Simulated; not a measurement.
# The stack of 1T-BiTeI under 2H-LaI2, shifted by a third of the diagonal between two gates, part 2 of 3

Aim: screening and gap of the neutral stack of 1T-BiTeI under 2H-LaI2, shifted by a third of the diagonal between oppositely charged gates.

Plane-wave DFT, PBE-D3(BJ), built-in PAW.

So far. Step 2 (Relaxing the slab): The lattice constant a goes from 4.410 to 4.292 Å.

### 3. Gated layer, displacement field 0

The slab is cut off from its images along the normal. Two sheets of opposite charge stand for the gates, so the stack stays neutral in a displacement field; barriers ahead of the sheets keep electrons from leaking to them. The uncharged case sets the zero.

The cell differs from the one that the last finished run ended in (c 52.818 → 52.169 Å).

The input, input.yaml:

```yaml
crystal:
  lattice:
    - [4.2918668848, 0.0, 0.0]
    - [-2.1459334424, 3.7168657519, 0.0]
    - [0.0, 0.0, 52.1689039554]
  atoms:
    - { symbol: I, position: [0.6666666667, 0.3333333333, 0.3919959679] }
    - { symbol: Bi, position: [0.0, 0.0, 0.432363414] }
    - { symbol: Te, position: [0.3333333333, 0.6666666667, 0.4659907902] }
    - { symbol: I, position: [0.6666666667, 0.3333333333, 0.5274315624], spin: 0.01 }
    - { symbol: La, position: [0.3333333333, 0.6666666667, 0.5676177737], spin: 0.38 }
    - { symbol: I, position: [0.6666666667, 0.3333333333, 0.6080040321], spin: 0.01 }
  periodic: [true, true, false]
  symmetry: { detect: true }
magnetization:
  spin_polarized: true
kpoints:
  mp_grid: { grid: [18, 18, 1] }
  band_path:
    path: [[0, 0, 0], [0.5, 0, 0], [0.33333333, 0.33333333, 0], [0, 0, 0]]
    npoints: 16
hamiltonian:
  xc: pbe
  dispersion: d3bj
scf:
  occupations: { method: fermi_dirac, width: 0.05 }
  convergence: { dr2_threshold: 1.0e-10 }
output:
  forces: true
  eigenvalues: true
  dos: { projected: true, e_range: [-3, 3], de: 0.01 }
  write_potential: true
  write_density: true
  volumetric_format: npy
  elf: true
external_charges:
  - { charge: 0, barrier: 10, axis: 3, height: 36.219, sigma: 0.25 }
  - { charge: 0, barrier: 10, axis: 3, height: 15.95, sigma: 0.25 }
```

Launch:

```
$ dft run input.yaml --threads 4 --pin off --max-ram 12288MiB --backend cpu --events-out ev --progress --plain --runs-dir out
```

Numbers of over 12 decimals in the logs are rounded to 6 here.

The program printed:

```text
La: projections on atomic orbitals take those of the free atom [Kr 4d10] 4f0 5s2 5p6 5d1 6s2, of charge +0.00 (hamiltonian.pseudopotentials.projection_atoms); the dataset's partial waves leave at most 1.9e-5 of an orbital's norm unspanned inside its sphere
[...]
Crystal: 6 atoms, lattice volume = 832.214 Å³
Basis set: ecut = 420 eV, 16165 PW (Γ), exchange–correlation on 60×60×720 points (8 copies of the dense FFT grid, shifted against one another)
Bands: 57, of which v1, the nominal top of the filled ones, is band 47 counted from 1 (46 counted from 0)
Symmetry: 6 space group operations
[...]
k-points: 37 of 324 (time reversal used)
[...]
Starting moments: Σ|m| = 0.4 μB on 3 of 6 sites
[...]
SCF iter  17: F=-48172.549329 eV  HF=-48172.549329 eV  |F-HF|=5.46e-10  |Δ(HF+E_count)|=  5.82e-11  Δρ=7.91e-8 (↑7.27e-8 ↓7.91e-8)  dr2=8.94e-11  dr2_m=2.52e-11  M=0.996 μB ∫|m|=1.030 μB  ethr=1.00e-12  ⟨swp⟩=14.7  Hψ=40047  notcnv=0
SCF 1 converged in 17 iterations: F = -48172.549329 eV  dr2 = 8.94e-11
[...]
NSCF: frozen V_eff on 49 k-points
SCF converged after 17 iterations
Magnetization: 0.9960 μB (46.9980 up, 46.0020 down)
Absolute magnetization: 1.0320 μB (∫|ρ↑−ρ↓|, with the PAW one-centre terms)
[...]
Per-site moments (μB) at R_I (Å): [(0.00132257, 1.341416), (0.00247536, 1.252372), (-0.000418006, 1.252372), (0.00956388, 1.338893), (0.375182, 1.338893), (0.010456, 1.341678)]
Free energy (F): -48172.549329 eV
[...]
Internal energy: -48172.548173 eV  (E = F + TS)
E sigma→0 (E₀):  -48172.548751 eV
Entropy (-TS):   -0.001156 eV (-0.193 meV/atom)
Fermi energy:    -4.062354 eV
[...]
--- Forces (eV/Å), atoms and charges each counted from 1 ---
  atom   1  I     -0.00000000     0.00000000     0.00044992
  atom   2  Bi     0.00000000     0.00000000     0.00215697
  atom   3  Te     0.00000000    -0.00000000    -0.00208221
  atom   4  I      0.00000000    -0.00000000    -0.00113857
  atom   5  La    -0.00000000    -0.00000000     0.00029422
  atom   6  I      0.00000000    -0.00000000     0.00032251
  external charge   1     0.00000000     0.00000000     0.00055303
  external charge   2     0.00000000     0.00000000    -0.00055617
  max |Σ_I F_I| component, the external charges' with the atoms': 2.89e-7 eV/Å
--- Band table (eV; the first three rows and the last of 74) ---
  k-point 0 ↑: bands = [... 43 lower, -5.9387, -5.9387, -5.8426, -4.2133, -3.8333, -3.5641, -3.3089, -3.3089, ... 6 higher]
  k-point 1 ↑: bands = [... 43 lower, -6.1075, -5.9423, -5.7031, -4.2359, -3.6971, -3.5209, -3.2952, -3.2671, ... 6 higher]
  k-point 2 ↑: bands = [... 43 lower, -6.3822, -5.9637, -5.5723, -4.3191, -3.5619, -3.4204, -3.2331, -3.2096, ... 6 higher]
  k-point 36 ↓: bands = [... 43 lower, -6.8399, -6.7463, -6.2566, -3.2685, -3.1526, -3.1096, -3.0411, -2.9293, ... 6 higher]
```

Elapsed: 5 min, on 4 threads of Arm Neoverse V1, shared host; peak memory 3.1 GiB.

In the SCF lines HF is the Harris–Foulkes energy and dr2 the Hartree energy of the density residual, in eV; the loop may stop once dr2 is under the threshold and the program's other checks hold. Hψ counts applications of the Hamiltonian.

This step gave:

* energy at zero smearing: -48172.5488 eV
* site moments: 0.001323, 0.002475, -4.18e-4, 0.009564, 0.3752, 0.01046 μB
* gap along the path: 0.3375 eV
* gap, the smaller of path and mesh: 0.3375 eV
* potential beyond the upper barrier and gate, less the barrier, from the Fermi level: 3.772 eV

Running mean over a fixed 2.8 Å (it still follows the layers) of the planar mean; beyond a gate it holds the 10 eV model barrier. Table of electron's electrostatic potential energy less the Fermi level by z:

z (Å), electron's electrostatic potential energy less the Fermi level (eV) and a bar from the least value:
```
        4       14.4 ##############################
        6       14.4 ##############################
        8       14.4 ##############################
       10       14.4 ##############################
       12       14.4 ##############################
       14       14.3 ##############################
       16        9.2 ######################
       18        4.1 ###############
       20        0.0 #########
       22       -6.0 
       24       -3.4 ####
       26        0.4 #########
       28       -3.6 ####
       30       -6.1 
       32       -1.0 #######
       34        3.4 ##############
       36        8.0 #####################
       38       13.8 #############################
       40       13.8 #############################
       42       13.8 #############################
       44       13.8 #############################
       46       13.8 #############################
       48       13.8 #############################
```

The density of states has structure finer than the step of the table below, so its rows give means over 0.1 eV, whole bins alone (the curve runs from -3 to 0.85 eV). Peaks (eV: height): total -2.88: 10.7, -2.34: 8.88, -2.08: 8.51, -0.56: 5.62, 0.83: 39.4; up -2.88: 5.64, -0.56: 5.62, 0.83: 34.9; down -2.86: 5.45, -2.67: 3.85, -2.34: 4.06, -2.08: 4.05, 0.38: 3.78, 0.47: 3.61, 0.64: 4.15.

Table of density of states by energy, zero at the Fermi level of the run, which the smearing sets inside the gap; means over each step; values in states/eV a cell:

```
energy (eV)   total       up   down
       -2.9    8.26     4.21   4.05
       -2.8    5.31     2.58   2.74
       -2.7    4.68     2.36   2.32
       -2.6    4.71     2.35   2.36
       -2.5    4.54     2.26   2.28
       -2.4    4.67     2.35   2.32
       -2.3    5.49     2.76   2.72
       -2.2    4.71     2.34   2.38
       -2.1    6.29     3.13   3.16
       -2.0    4.46     2.21   2.25
       -1.9    2.97     1.47   1.50
       -1.8    1.71    0.857  0.849
       -1.7    1.58    0.799  0.781
       -1.6    1.84    0.928  0.913
       -1.5    1.93    0.883   1.05
       -1.4       0        0      0
       -1.3       0        0      0
       -1.2       0        0      0
       -1.1       0        0      0
       -1.0       0        0      0
       -0.9       0        0      0
       -0.8       0        0      0
       -0.7   0.441    0.441      0
       -0.6    4.02     4.02      0
       -0.5    2.43     2.43      0
       -0.4    1.46     1.46      0
       -0.3    1.07     1.07      0
       -0.2   0.758    0.758      0
       -0.1  0.0206   0.0206      0
        0.0       0        0      0
        0.1       0        0      0
        0.2    1.00  0.00236  0.999
        0.3    2.60   0.0709   2.52
        0.4    3.37    0.155   3.22
        0.5    2.91    0.708   2.20
        0.6    3.11     1.77   1.33
        0.7    8.75     6.94   1.81
        0.8    19.3     16.2   3.02
```

Projected DOS per atom over height of the atomic layer and energy from the Fermi level. Layers: I Bi Te I La I from below.

Values in states/eV, 22 rows by 6 columns, each cell a mean:
```
 0.4  1.7  0.6  0.1 11.3  0.1
 0.1  0.7  0.2  0.1  2.0  0.1
 0.1  0.3  0.1  0.1  2.6  0.1
 0.0  0.1  0.0  0.1  1.2  0.1
 0.0  0.0  0.0  0.0  0.0  0.0
 0.0  0.0  0.0  0.0  0.2  0.0
 0.0  0.0  0.0  0.0  0.9  0.0
 0.0  0.0  0.0  0.1  1.8  0.1
 0.0  0.0  0.0  0.1  2.0  0.1
 0.0  0.0  0.0  0.0  0.0  0.0
 0.0  0.0  0.0  0.0  0.0  0.0
 0.0  0.0  0.0  0.0  0.0  0.0
 0.0  0.0  0.0  0.0  0.0  0.0
 0.5  0.2  0.9  0.0  0.0  0.0
 0.5  0.2  0.8  0.0  0.0  0.0
 1.0  0.3  1.3  0.0  0.0  0.0
 2.3  0.5  2.4  0.1  0.0  0.0
 2.2  0.3  2.1  0.1  0.0  0.0
 2.5  0.2  2.1  0.1  0.1  0.0
 2.2  0.3  1.8  0.2  0.1  0.1
 2.2  0.4  1.7  0.3  0.1  0.1
 2.9  0.5  2.0  0.4  0.1  0.2
```
Columns: height of the atomic layer (Å) from 20.4 to 31.7 (not evenly spaced); rows upwards: energy from the Fermi level (eV) from -2.98 to 0.82.

Projected DOS per atom, spin up over height of the atomic layer and energy from the Fermi level. Layers: I Bi Te I La I from below.

Ten even steps from '_' (0.0 states/eV) to '@' (10.4 states/eV), each cell a mean:
```
________@@__
________..__
____________
____________
____________
____________
____________
________..__
________..__
____________
____________
____________
____________
____________
____________
____________
..__..______
..__..______
..__..______
..__________
..__________
..__________
```
Columns: height of the atomic layer (Å) from 20.4 to 31.7 (not evenly spaced); rows upwards: energy from the Fermi level (eV) from -2.98 to 0.82.

Projected DOS per atom, spin down over height of the atomic layer and energy from the Fermi level. Layers: I Bi Te I La I from below.

Ten even steps from '0' (0.00 states/eV) to '9' (2.57 states/eV), each cell a mean:
```
031030
000030
000090
000040
000000
000000
000000
000000
000000
000000
000000
000000
000000
001000
101000
102000
404000
404000
404000
403000
403000
503000
```
Columns: height of the atomic layer (Å) from 20.4 to 31.7 (not evenly spaced); rows upwards: energy from the Fermi level (eV) from -2.98 to 0.82.

Deep bands are left out, so band numbers here count from the lowest band kept and differ from the log's. Electronic bands along the path, in eV, zero at the Fermi level of the run, which the smearing sets inside the gap; # counts the bands kept:

```
  point  up #13  up #14  up #15  up #16  down #13  down #14  down #15  down #16
      Γ   -0.15    0.23    0.50    0.75      0.19      0.66      0.77      0.77
halfway   -0.54    0.61    0.81    0.81      0.37      0.69      0.94      1.02
      M   -0.65    0.71    0.78    0.84      0.21      0.77      0.93      1.02
halfway   -0.44    0.76    0.83    0.85      0.46      0.97      0.99      1.00
      K   -0.15    0.65    0.82    0.93      0.79      0.91      0.95      1.02
halfway   -0.55    0.68    0.81    0.89      0.39      0.85      1.00      1.02
      Γ   -0.15    0.23    0.50    0.75      0.19      0.66      0.77      0.77
```

Spin density in the ca plane at fractional y = 0.667, with atoms of Te and La within 0.2 Å of it.

Ten even steps from '0' (-0.002 e/Å³) to '9' (0.055 e/Å³), each cell a mean:
```
00000000000000000000001345531100000000000000
00000000000000000000001345532100000000000000
00000000000000000000001345532000000000000000
00000000000000000000001257631100000000000000
00000000000000000000111258621111000000000000
00000000000000000001123346433221000000000000
00000000000000000001247989888521100000000000
00000000000000000001248989899521100000000000
00000000000000000001124446544321000000000000
00000000000000000001111258621111000000000000
00000000000000000000001257631100000000000000
```
Columns run along c (16.0 Å, from fractional 0.39 to 0.70 of the cell), rows up along a (4.3 Å). Atoms in or near the plane, at fractional coordinates: Te at (0.47, 0.33), La at (0.57, 0.33).

ELF in the ca plane at fractional y = 0.667, with atoms of Te and La within 0.2 Å of it. It is the smooth field of the valence electrons, not physical close to the nuclei.

Ten even steps from '0' (0.00) to '9' (0.83), each cell a mean:
```
88633333333331003788885211124788887521000000
88643343221100004888887422236888887531000000
88633333333321003788886311125788887521000000
87422233567775201578863123212578875310000000
54211135776678610145421478851245532100000000
11000136653357840011113898995111110000000000
00000146520036861000017961498200000000000000
00000146520026861000017951398200000000000000
10000146642257850001114998896111100000000000
43211135766678620134421489962134432000000000
76422234567776201477762123312478765310000000
```
Columns run along c (16.0 Å, from fractional 0.39 to 0.70 of the cell), rows up along a (4.3 Å). Atoms in or near the plane, at fractional coordinates: Te at (0.47, 0.33), La at (0.57, 0.33).

Valence density in the ca plane at fractional y = 0.667, with atoms of Te and La within 0.2 Å of it. It is the smooth field of the valence electrons, not physical close to the nuclei.

Ten steps, logarithmic in the rise over the least value, from '0' (0 e/Å³) to '9' (13 e/Å³), each cell a mean:
```
22211221111100000112221111111122210000000000
22222222110000000122221100011222211000000000
22211221111000000122221110011222210000000000
11111111122111000111111111111111110000000000
11000111233332100001111234321111100000000000
00000012346753200000012455542100000000000000
00000012479974210000013555553100000000000000
00000012479984210000013555553100000000000000
00000012357753210000012455543100000000000000
00000111233332100001111244431111000000000000
11111111122211000011111112211111110000000000
```
Columns run along c (16.0 Å, from fractional 0.39 to 0.70 of the cell), rows up along a (4.3 Å). Atoms in or near the plane, at fractional coordinates: Te at (0.47, 0.33), La at (0.57, 0.33).

The gap, the smaller of path and mesh, is 0.337 eV.

### 4. Gated layer, displacement field 0.543 V/nm

Edit input.yaml of step 3 so:

```diff
@@ -30,3 +30,2 @@
   eigenvalues: true
-  dos: { projected: true, e_range: [-3, 3], de: 0.01 }
   write_potential: true
@@ -34,5 +33,6 @@
   volumetric_format: npy
-  elf: true
 external_charges:
   - { charge: 0, barrier: 10, axis: 3, height: 36.219, sigma: 0.25 }
+  - { charge: -0.004786, axis: 3, height: 37.719, sigma: 0.5 }
   - { charge: 0, barrier: 10, axis: 3, height: 15.95, sigma: 0.25 }
+  - { charge: 0.004786, axis: 3, height: 14.45, sigma: 0.5 }
```

The program printed:

```text
[...]
Crystal: 6 atoms, lattice volume = 832.214 Å³
Basis set: ecut = 420 eV, 16165 PW (Γ), exchange–correlation on 60×60×720 points (8 copies of the dense FFT grid, shifted against one another)
Bands: 57, of which v1, the nominal top of the filled ones, is band 47 counted from 1 (46 counted from 0)
Symmetry: 6 space group operations
[...]
k-points: 37 of 324 (time reversal used)
[...]
Starting moments: Σ|m| = 0.4 μB on 3 of 6 sites
[...]
SCF iter  17: F=-48172.550757 eV  HF=-48172.550757 eV  |F-HF|=7.49e-10  |Δ(HF+E_count)|=  5.68e-10  Δρ=6.87e-8 (↑6.14e-8 ↓6.87e-8)  dr2=3.68e-11  dr2_m=2.02e-11  M=0.996 μB ∫|m|=1.030 μB  ethr=1.00e-12  ⟨swp⟩=14.4  Hψ=37599  notcnv=0
SCF 1 converged in 17 iterations: F = -48172.550757 eV  dr2 = 3.68e-11
[...]
SCF converged after 17 iterations
Magnetization: 0.9959 μB (46.9980 up, 46.0020 down)
Absolute magnetization: 1.0319 μB (∫|ρ↑−ρ↓|, with the PAW one-centre terms)
[...]
Per-site moments (μB) at R_I (Å): [(0.00137183, 1.341416), (0.00266341, 1.252372), (-0.000428721, 1.252372), (0.00952081, 1.338893), (0.374963, 1.338893), (0.010421, 1.341678)]
Free energy (F): -48172.550757 eV
[...]
Internal energy: -48172.549555 eV  (E = F + TS)
E sigma→0 (E₀):  -48172.550156 eV
Entropy (-TS):   -0.001202 eV (-0.200 meV/atom)
Fermi energy:    -4.045078 eV
[...]
--- Forces (eV/Å), atoms and charges each counted from 1 ---
  atom   1  I     -0.00000000     0.00000000    -0.00935526
  atom   2  Bi     0.00000000     0.00000000     0.01556907
  atom   3  Te     0.00000000    -0.00000000    -0.00457487
  atom   4  I      0.00000000    -0.00000000    -0.00854727
  atom   5  La     0.00000000    -0.00000000     0.01480192
  atom   6  I     -0.00000000    -0.00000000    -0.00782015
  external charge   1     0.00000000     0.00000000     0.00051789
  external charge   2     0.00000000     0.00000000    -0.00012993
  external charge   3     0.00000000     0.00000000    -0.00059229
  external charge   4     0.00000000     0.00000000     0.00012990
  max |Σ_I F_I| component, the external charges' with the atoms': 9.96e-7 eV/Å
--- Band table (eV; the first three rows and the last of 74) ---
  k-point 0 ↑: bands = [... 43 lower, -5.9686, -5.9686, -5.8627, -4.1970, -3.8590, -3.5435, -3.3342, -3.3342, ... 6 higher]
  k-point 1 ↑: bands = [... 43 lower, -6.1358, -5.9725, -5.7275, -4.2167, -3.7245, -3.5014, -3.3210, -3.2880, ... 6 higher]
  k-point 2 ↑: bands = [... 43 lower, -6.4077, -5.9944, -5.5997, -4.2988, -3.5839, -3.4053, -3.2192, -3.1948, ... 6 higher]
  k-point 36 ↓: bands = [... 43 lower, -6.8703, -6.7733, -6.2875, -3.2479, -3.1326, -3.0955, -3.0204, -2.9092, ... 6 higher]
```

Run time: 4.9 min. Hardware: 4 threads; peak memory 3.1 GiB; 19 min of CPU time.

This step gave:

```yaml
energy_at_zero_smearing: -48172.5502 eV
total_moment: 0.9959 μB
site_moments: 0.001372, 0.002663, -4.29e-4, 0.009521, 0.3750, 0.01042 μB
gap_along_the_path: 0.2889 eV
gap_the_smaller_of_path_and_mesh: 0.2889 eV
potential_beyond_the_upper_barrier_and_gate_less_the_barrier_from_the_fermi_level: 4.051 eV
```

Deep bands are left out, so band numbers here count from the lowest band kept and differ from the log's. The electronic bands at the labelled points (eV, zero at the Fermi level of the run, which the smearing sets inside the gap; # counts the bands kept):

```
  point  up #13  up #14  up #15  up #16  down #13  down #14  down #15  down #16
      Γ   -0.15    0.19    0.50    0.71      0.14      0.66      0.72      0.72
halfway   -0.54    0.58    0.80    0.81      0.37      0.65      0.94      1.03
      M   -0.64    0.69    0.78    0.85      0.22      0.73      0.92      1.02
halfway   -0.43    0.76    0.83    0.85      0.46      0.98      0.99      1.01
      K   -0.15    0.65    0.82    0.93      0.80      0.91      0.95      1.02
halfway   -0.55    0.68    0.81    0.89      0.40      0.83      0.99      1.01
      Γ   -0.15    0.19    0.50    0.71      0.14      0.66      0.72      0.72
```

The gap, the smaller of path and mesh, is 0.289 eV.

### 5. Gated layer, displacement field 1.09 V/nm

Edit input.yaml of step 4 so:

```diff
@@ -35,4 +35,4 @@
   - { charge: 0, barrier: 10, axis: 3, height: 36.219, sigma: 0.25 }
-  - { charge: -0.004786, axis: 3, height: 37.719, sigma: 0.5 }
+  - { charge: -0.009571, axis: 3, height: 37.719, sigma: 0.5 }
   - { charge: 0, barrier: 10, axis: 3, height: 15.95, sigma: 0.25 }
-  - { charge: 0.004786, axis: 3, height: 14.45, sigma: 0.5 }
+  - { charge: 0.009571, axis: 3, height: 14.45, sigma: 0.5 }
```

The program printed:

```text
[...]
Crystal: 6 atoms, lattice volume = 832.214 Å³
Basis set: ecut = 420 eV, 16165 PW (Γ), exchange–correlation on 60×60×720 points (8 copies of the dense FFT grid, shifted against one another)
Bands: 57, of which v1, the nominal top of the filled ones, is band 47 counted from 1 (46 counted from 0)
Symmetry: 6 space group operations
[...]
k-point 0 ↑: bands = [... 43 lower, -5.9973, -5.9973, -5.8821, -4.1834, -3.8827, -3.5245, -3.3598, -3.3598, ... 6 higher]
  k-point 1 ↑: bands = [... 43 lower, -6.1630, -6.0015, -5.7509, -4.1995, -3.7510, -3.4835, -3.3465, -3.3118, ... 6 higher]
  k-point 2 ↑: bands = [... 43 lower, -6.4321, -6.0240, -5.6261, -4.2804, -3.6073, -3.3899, -3.2142, -3.1879, ... 6 higher]
  k-point 36 ↓: bands = [... 43 lower, -6.8996, -6.7992, -6.3173, -3.2292, -3.1144, -3.0853, -3.0016, -2.8909, ... 6 higher]
[key lines of the parts left out:]
SCF converged after 17 iterations
Magnetization: 0.9957 μB (46.9979 up, 46.0021 down)
Free energy (F): -48172.549500 eV
Fermi energy:    -4.032057 eV
```

Wall time 4.9 min (4 threads); peak memory 3.1 GiB; 20 min of CPU time.

The gap, the smaller of path and mesh, is 0.241 eV.

[end of part 2 of 3]

[Logs are printed without paths, hosts, clocks, repeated set-up lines and the standing remarks that a program may print on its own settings, such as how far it seeks lower states.]

[Hosts, paths, dates, database ids (printed as entryN), source tags and the programs' standing remarks are cut or masked in the printed files.]

[Maps of the electrostatic potential energy from the program leave out the sawtooth potential of an applied field or a dipole correction, so their vacuum need not be flat; planar profiles and work functions include it.]

[The density of states shown here was stored with 400 of the rows of the run's finer table, so its peaks can read low, often by over a quarter, or be missed, and its means over a window can be off by a tenth or more.]
